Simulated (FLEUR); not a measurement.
# AlFe: which magnetic order is lowest

A self-consistent run ends on one state, which hangs on the start. Several orders of AlFe are started in FLEUR and their energies compared.

Method: PBE; all-electron FLAPW, Dirac cores, scalar-relativistic bands, in FLEUR MaX-R8.1.

## (1) Set-up

The structure is cubic, space group Pm-3m (No. 221). Conventional cell: a = 2.910 Å, b = 2.910 Å, c = 2.910 Å, α = 90.00°, β = 90.00°, γ = 90.00°. Nearest to Al lie 8 Fe at 2.52 Å. Nearest to Fe lie 8 Al at 2.52 Å. Farther neighbours are not listed.

Coordinates:

```cif
data_structure
_symmetry_space_group_name_H-M 'Pm-3m'
_symmetry_Int_Tables_number 221
_cell_length_a 2.9100
_cell_length_b 2.9100
_cell_length_c 2.9100
_cell_angle_alpha 90.000
_cell_angle_beta 90.000
_cell_angle_gamma 90.000
_cell_volume 24.64
loop_
_atom_site_label
_atom_site_type_symbol
_atom_site_symmetry_multiplicity
_atom_site_Wyckoff_symbol
_atom_site_fract_x
_atom_site_fract_y
_atom_site_fract_z
_atom_site_occupancy
Al1 Al 1 a 0.00000 0.00000 0.00000 1
Fe1 Fe 1 b 0.50000 0.50000 0.50000 1
```

## (2) Run 1 (ferro +)

The parallel start is the test of whether parallel moments hold.

inpgen writes inp.xml from crystal.txt; cutoffs, mixing, functional, smearing and local orbitals are then set in the file. The k list default-1 (kpts.xml, not shown) is a Γ-centred 10×10×10 mesh; where the ranks do not divide the number of points, some are split in two of half the weight.

inp.xml

```
<?xml version="1.0" encoding="UTF-8" standalone="no"?>
<fleurInput fleurInputVersion="0.39">
   <comment>
      AlFe
   </comment>
   <calculationSetup>
      <cutoffs Kmax="4.1" Gmax="12.3" GmaxXC="12.3" numbands="0"/>
      <scfLoop itmax="90" minDistance="0.00002" maxIterBroyd="15" imix="Anderson" alpha="0.05" precondParam="0.0" spinf="2.0" sdNocoIR="T"/>
      <coreElectrons ctail="T" frcor="F" kcrel="0" coretail_lmax="0"/>
      <xcFunctional name="pbe" relativisticCorrections="F"/>
      <magnetism jspins="2"/>
      <soc l_soc="F" theta="0.0" phi="0.0" spav="F"/>
      <expertModes spex="0" secvar="F"/>
      <geometryOptimization l_f="F" forcealpha="1.0" forcemix="BFGS" epsdisp="0.00001" epsforce="0.00001"/>
      <ldaU l_linMix="F" mixParam="0.05" spinf="1.0"/>
   </calculationSetup>
   <cell>
      <bzIntegration valenceElectrons="19.0" mode="hist" fermiSmearingEnergy="0.00293995">
         <kPointListSelection listName="default-1"/>
         <xi:include xmlns:xi="http://www.w3.org/2001/XInclude" href="kpts.xml"> </xi:include>
      </bzIntegration>
      <xi:include xmlns:xi="http://www.w3.org/2001/XInclude" href="sym.xml"> </xi:include>
      <bulkLattice scale="1.0">
         <bravaisMatrix>
            <row-1>    5.4991030225859996     0.0000000000000000     0.0000000000000000</row-1>
            <row-2>    0.0000000000000000     5.4991030225859996     0.0000000000000000</row-2>
            <row-3>    0.0000000000000000     0.0000000000000000     5.4991030225859996</row-3>
         </bravaisMatrix>
      </bulkLattice>
   </cell>
   <atomSpecies>
      <species name="Aluminum (Al)" element="Al" atomicNumber="13">
         <mtSphere radius="1.83" gridPoints="605" logIncrement="0.019"/>
         <atomicCutoffs lmax="8" lnonsphr="6"/>
         <electronConfig flipSpins="F">
            <coreConfig>(1s1/2) (2s1/2) (2p1/2) (2p3/2)</coreConfig>
            <valenceConfig>(3s1/2) (3p1/2) (3p3/2)</valenceConfig>
            <stateOccupation state="(3p1/2)" spinUp="0.166667" spinDown="0.166667"/>
            <stateOccupation state="(3p3/2)" spinUp="0.333333" spinDown="0.333333"/>
         </electronConfig>
         <energyParameters s="3" p="3" d="3" f="4"/>
      </species>
      <species name="Iron (Fe) 2.801" element="Fe" atomicNumber="26">
         <mtSphere radius="2.68" gridPoints="885" logIncrement="0.014"/>
         <atomicCutoffs lmax="10" lnonsphr="8"/>
         <electronConfig flipSpins="F">
            <coreConfig>(1s1/2) (2s1/2) (2p1/2) (2p3/2)</coreConfig>
            <valenceConfig>(3s1/2) (3p1/2) (3p3/2) (4s1/2) (3d3/2) (3d5/2)</valenceConfig>
            <stateOccupation state="(3d3/2)" spinUp="1.4005" spinDown="0.9995"/>
            <stateOccupation state="(3d5/2)" spinUp="3.0" spinDown="0.6"/>
         </electronConfig>
         <energyParameters s="4" p="4" d="3" f="4"/>
         <lo type="SCLO" l="0" n="3" eDeriv="0"/>
         <lo type="SCLO" l="1" n="3" eDeriv="0"/>
      </species>
   </atomSpecies>
   <atomGroups>
      <atomGroup species="Aluminum (Al)">
         <relPos label="                   1">.0000000000 .0000000000 .0000000000</relPos>
         <force calculate="T" relaxXYZ="TTT"/>
      </atomGroup>
      <atomGroup species="Iron (Fe) 2.801">
         <relPos label="                   2">1.000/2.000 1.000/2.000 1.000/2.000</relPos>
         <force calculate="T" relaxXYZ="TTT"/>
      </atomGroup>
   </atomGroups>
   <output dos="F" band="F" slice="F">
      <bandDOS minEnergy="-.5*Htr" maxEnergy="0.5*Htr" sigma="0.015" storeEVData="T"/>
      <plotting iplot="0" polar="F">
         <plot TwoD="T" vec1="  1.0  0.0  0.0" vec2="  0.0  1.0  0.0" vec3="  0.0  0.0  1.0" zero="  0.0  0.0  0.0" file="plot"/>
      </plotting>
      <moessbauerParams electricFieldGradient="F" isomerShift="F" coreHyperfine="F" valenceHyperfine="F"/>
   </output>
</fleurInput>
```

crystal.txt

```
AlFe
&input film=F cartesian=F /
2.91000000000  0.00000000000  0.00000000000
0.00000000000  2.91000000000  0.00000000000
0.00000000000  0.00000000000  2.91000000000
1.8897261246
1.0 1.0 1.0

2
13 0.00000000000  0.00000000000  0.00000000000
26 0.50000000000  0.50000000000  0.50000000000 : 2.801

&kpt div1=10 div2=10 div3=10 gamma=T /
```

Started as:

```
> OMP_NUM_THREADS=1 inpgen -f crystal.txt > inpgen.log  # inp.xml is then edited as shown
> OMP_NUM_THREADS=1 mpirun -n 4 fleur_MPI > fleur.log
```

What it wrote:

```text
Welcome to FLEUR        (www.flapw.de)
      MaX-Release 8.1          (www.max-centre.eu)

 ========== k-point set info ==========
 Selected k-point list: default-1
 k-point list type: mesh
 10 x 10 x 10
 Number of k points: 56

 ------------Calculation Setup---------------------------
 Number of MPI-tasks      :            4
 Number of PE/node        :            4
 Number of OMP-threads    :            1
 k-points in parallel     :            4
 pe's per k-point         :            1
 No of k-point loops      :           14
 Eigenvalue solver        :       lapack
 Number of basis functions:          220
 Approximate size of matrices (H+S) per k-point:         0.001 GB
 --------------------------------------------------------
 Iteration:     1   Distance:      15.42001959 me/bohr^3
 Iteration:     2   Distance:      14.76385611 me/bohr^3
 Iteration:     3   Distance:      11.57767707 me/bohr^3
 Iteration:     4   Distance:       8.62187879 me/bohr^3
 Iteration:     5   Distance:       8.79750781 me/bohr^3
 Iteration:     6   Distance:       3.92626370 me/bohr^3
 Iteration:     7   Distance:       3.23281901 me/bohr^3
 Iteration:     8   Distance:       6.67535554 me/bohr^3
 Iteration:     9   Distance:       8.79400926 me/bohr^3
 Iteration:    10   Distance:       5.72945824 me/bohr^3
[... 12 iterations left out ...]
 Iteration:    23   Distance:       0.00420394 me/bohr^3
 Iteration:    24   Distance:       0.08705639 me/bohr^3
 Iteration:    25   Distance:       0.01446290 me/bohr^3
 Iteration:    26   Distance:       0.00382338 me/bohr^3
 Iteration:    27   Distance:       0.00042105 me/bohr^3
 Iteration:    28   Distance:       0.00030895 me/bohr^3
 Iteration:    29   Distance:       0.00009500 me/bohr^3
 Iteration:    30   Distance:       0.00009202 me/bohr^3
 Iteration:    31   Distance:       0.00005458 me/bohr^3
 Iteration:    32   Distance:       0.00001042 me/bohr^3

 ********************************************************************
 Run finished successfully
 Stop message:
   all done
 ********************************************************************

--- out.xml (last complete iteration) ---
<iteration numberForCurrentRun="   32" overallNumber="   32">
         <energyParameters units="Htr">
            <atomicEP atomType="1" spin="1" branch="3s" branchLowest="-3.39" branchHighest="2.72" value="-0.0002231211"/>
            <atomicEP atomType="1" spin="1" branch="3p" branchLowest="-1.96" branchHighest="3.11" value="0.1338105249"/>
            <atomicEP atomType="1" spin="1" branch="3d" branchLowest="-9.99" branchHighest="3.03" value="0.2979146617"/>
            <atomicEP atomType="1" spin="1" branch="4f" branchLowest="-9.99" branchHighest="5.90" value="0.4605897455"/>
            <atomicEP atomType="2" spin="1" branch="4s" branchLowest="-2.84" branchHighest="1.18" value="0.1870511061"/>
            <atomicEP atomType="2" spin="1" branch="4p" branchLowest="-1.59" branchHighest="1.65" value="0.3157550116"/>
            <atomicEP atomType="2" spin="1" branch="3d" branchLowest="-9.99" branchHighest="0.38" value="0.2945484209"/>
            <atomicEP atomType="2" spin="1" branch="4f" branchLowest="-9.99" branchHighest="2.78" value="0.6254547737"/>
            <loAtomicEP atomType="2" spin="1" branch="3s" branchLowest="-29.50" branchHighest="-2.84" value="-2.8441164342"/>
            <loAtomicEP atomType="2" spin="1" branch="3p" branchLowest="-25.04" branchHighest="-1.59" value="-1.5983625100"/>
            <atomicEP atomType="1" spin="2" branch="3s" branchLowest="-3.39" branchHighest="2.72" value="-0.0084466112"/>
            <atomicEP atomType="1" spin="2" branch="3p" branchLowest="-1.96" branchHighest="3.11" value="0.1252021144"/>
            <atomicEP atomType="1" spin="2" branch="3d" branchLowest="-9.99" branchHighest="3.03" value="0.2891133789"/>
            <atomicEP atomType="1" spin="2" branch="4f" branchLowest="-9.99" branchHighest="5.90" value="0.4517278024"/>
            <atomicEP atomType="2" spin="2" branch="4s" branchLowest="-2.81" branchHighest="1.20" value="0.1877165334"/>
            <atomicEP atomType="2" spin="2" branch="4p" branchLowest="-1.56" branchHighest="1.67" value="0.3141617819"/>
            <atomicEP atomType="2" spin="2" branch="3d" branchLowest="-9.99" branchHighest="0.41" value="0.3166410831"/>
            <atomicEP atomType="2" spin="2" branch="4f" branchLowest="-9.99" branchHighest="2.80" value="0.6220353842"/>
            <loAtomicEP atomType="2" spin="2" branch="3s" branchLowest="-29.49" branchHighest="-2.81" value="-2.8114124218"/>
            <loAtomicEP atomType="2" spin="2" branch="3p" branchLowest="-25.03" branchHighest="-1.56" value="-1.5664321720"/>
         </energyParameters>
         <bandgap value="0.0004223447" units="eV"/>
         <sumValenceSingleParticleEnergies value="-12.3764372890" units="Htr"/>
         <FermiEnergy value="0.3449577064" units="Htr"/>
         <valenceDensity>
            <mtCharges spin="1">
               <mtCharge atomType="1" total="0.3409410" s="0.1522471" p="0.1560757" d="0.0299338" f="0.0023845"/>
               <mtCharge atomType="2" total="8.4926959" s="1.2889621" p="3.3688989" d="3.8125571" f="0.0182235"/>
            </mtCharges>
            <mtCharges spin="2">
               <mtCharge atomType="1" total="0.3606566" s="0.1589495" p="0.1699122" d="0.0292992" f="0.0022548"/>
               <mtCharge atomType="2" total="7.6758935" s="1.2888998" p="3.3597687" d="3.0036845" f="0.0195903"/>
            </mtCharges>
            <spinDependentCharge spin="1" total="9.8785638" interstitial="1.0449270" mtSpheres="8.8336368"/>
            <spinDependentCharge spin="2" total="9.1214362" interstitial="1.0848861" mtSpheres="8.0365501"/>
            <totalCharge value="19.0000000000"/>
         </valenceDensity>
         <coreStates atomType="     1" atomicNumber=" 13" spin="1" kinEnergy="    120.1289335155" eigValSum="    -64.3529781310" lostElectrons=" 0.013331">
            <state n="1" l="0" j="0.5" energy="-54.9577593901" weight="1.0000000000"/>
            <state n="2" l="0" j="0.5" energy="-3.4111821812" weight="1.0000000000"/>
            <state n="2" l="1" j="0.5" energy="-2.0054657154" weight="1.0000000000"/>
            <state n="2" l="1" j="1.5" energy="-1.9892854221" weight="2.0000000000"/>
         </coreStates>
         <coreStates atomType="     1" atomicNumber=" 13" spin="2" kinEnergy="    120.1284889981" eigValSum="    -64.3551268516" lostElectrons=" 0.013376">
            <state n="1" l="0" j="0.5" energy="-54.9580656603" weight="1.0000000000"/>
            <state n="2" l="0" j="0.5" energy="-3.4115816693" weight="1.0000000000"/>
            <state n="2" l="1" j="0.5" energy="-2.0059467236" weight="1.0000000000"/>
            <state n="2" l="1" j="1.5" energy="-1.9897663992" weight="2.0000000000"/>
         </coreStates>
         <coreStates atomType="     2" atomicNumber=" 26" spin="1" kinEnergy="    574.8107819473" eigValSum="   -361.1746608403" lostElectrons=" 0.000000">
            <state n="1" l="0" j="0.5" energy="-256.5348075698" weight="1.0000000000"/>
            <state n="2" l="0" j="0.5" energy="-29.5020563575" weight="1.0000000000"/>
            <state n="2" l="1" j="0.5" energy="-25.3516551337" weight="1.0000000000"/>
            <state n="2" l="1" j="1.5" energy="-24.8930708896" weight="2.0000000000"/>
         </coreStates>
         <coreStates atomType="     2" atomicNumber=" 26" spin="2" kinEnergy="    574.9583514026" eigValSum="   -361.1274119501" lostElectrons=" 0.000000">
            <state n="1" l="0" j="0.5" energy="-256.5348623029" weight="1.0000000000"/>
            <state n="2" l="0" j="0.5" energy="-29.4876106930" weight="1.0000000000"/>
            <state n="2" l="1" j="0.5" energy="-25.3409130033" weight="1.0000000000"/>
            <state n="2" l="1" j="1.5" energy="-24.8820129754" weight="2.0000000000"/>
         </coreStates>
         <allElectronCharges>
            <spinDependentCharge spin="1" total="19.8785638" interstitial="1.0574425" mtSpheres="18.8211213"/>
            <spinDependentCharge spin="2" total="19.1214361" interstitial="1.0974438" mtSpheres="18.0239923"/>
            <totalCharge value="38.9999999809"/>
         </allElectronCharges>
         <magneticMomentsInMTSpheres units="muBohr">
            <globalMagMoment atomType="1" vec="0.00000   0.00000  -0.01967"/>
            <localMagMoment atomType="1" vec="0.00000   0.00000  -0.01967"/>
            <globalMagMoment atomType="2" vec="0.00000   0.00000   0.81680"/>
            <localMagMoment atomType="2" vec="0.00000   0.00000   0.81680"/>
         </magneticMomentsInMTSpheres>
         <moessbauerParams unitsHFF="kG" unitsIS="e/bohr^3" unitsEFG="Htr/bohr^2">
         </moessbauerParams>
         <totalEnergy value="    -1515.6488664903" units="Htr">
            <sumOfEigenvalues value="     -863.3866150620">
               <coreElectrons value="-851.0101777730"/>
               <valenceElectrons value="-12.3764372890"/>
            </sumOfEigenvalues>
            <densityCoulombPotentialIntegral value="-2300.1522374954"/>
            <densityEffectivePotentialIntegral value="-2396.8856043092"/>
            <chargeDenXCDenIntegral value="-74.6268726255"/>
            <FockExchangeEnergyValence value="0.0000000000"/>
            <FockExchangeEnergyCore value="0.0000000000"/>
            <atomTypeDependentContributions atomType="1">
               <electronNucleiInteractionDifferentMTs value="285.1769887027"/>
               <MadelungTerm value="-8.6899525206"/>
            </atomTypeDependentContributions>
            <atomTypeDependentContributions atomType="2">
               <electronNucleiInteractionDifferentMTs value="1526.9987206308"/>
               <MadelungTerm value="-3.5792025101"/>
            </atomTypeDependentContributions>
            <tkbTimesEntropy value="0.0017471882"/>
            <freeEnergy value="-1515.6506136785"/>
            <extrapolationTo0K value="-1515.6497400844"/>
         </totalEnergy>
         <densityConvergence units="me/bohr^3">
            <chargeDensity spin="1" distance="0.0000077914"/>
            <chargeDensity spin="2" distance="0.0000047366"/>
            <overallChargeDensity distance="0.0000075964"/>
            <spinDensity distance="0.0000104201"/>
         </densityConvergence>
      </iteration>
```

Elapsed: 17 s, on 4 MPI ranks of Intel Xeon 6975P-C (Granite Rapids), shared host; peak memory 0.26 GiB; 65 s of CPU time.

Numbers from this step:

| Item | Value |
| --- | --- |
| free energy | -41242.9543 eV |
| program's band gap on this mesh (in a metal only a level spacing) | 4.22e-4 eV |
| magnetization | 0.7571 μB |
| final state | ferromagnetic |
| largest moment | 0.8168 μB |

After 32 cycles the largest moment stands at 0.817 μB.

(Part 1 of 3 ends here.)

[Logs and program files are shortened in this print: banners, set-up blocks, solver, clock and traceback lines can be left out without a mark of their own.]

[Logs are printed without paths, hosts, clocks, repeated set-up lines and the standing remarks that a program may print on its own settings, such as how far it seeks lower states.]

[Hosts, paths, dates, database ids (printed as entryN), source tags and the programs' standing remarks are cut or masked in the printed files.]

[Where a cell is said to come from a database of computed structures, the database is the Materials Project.]
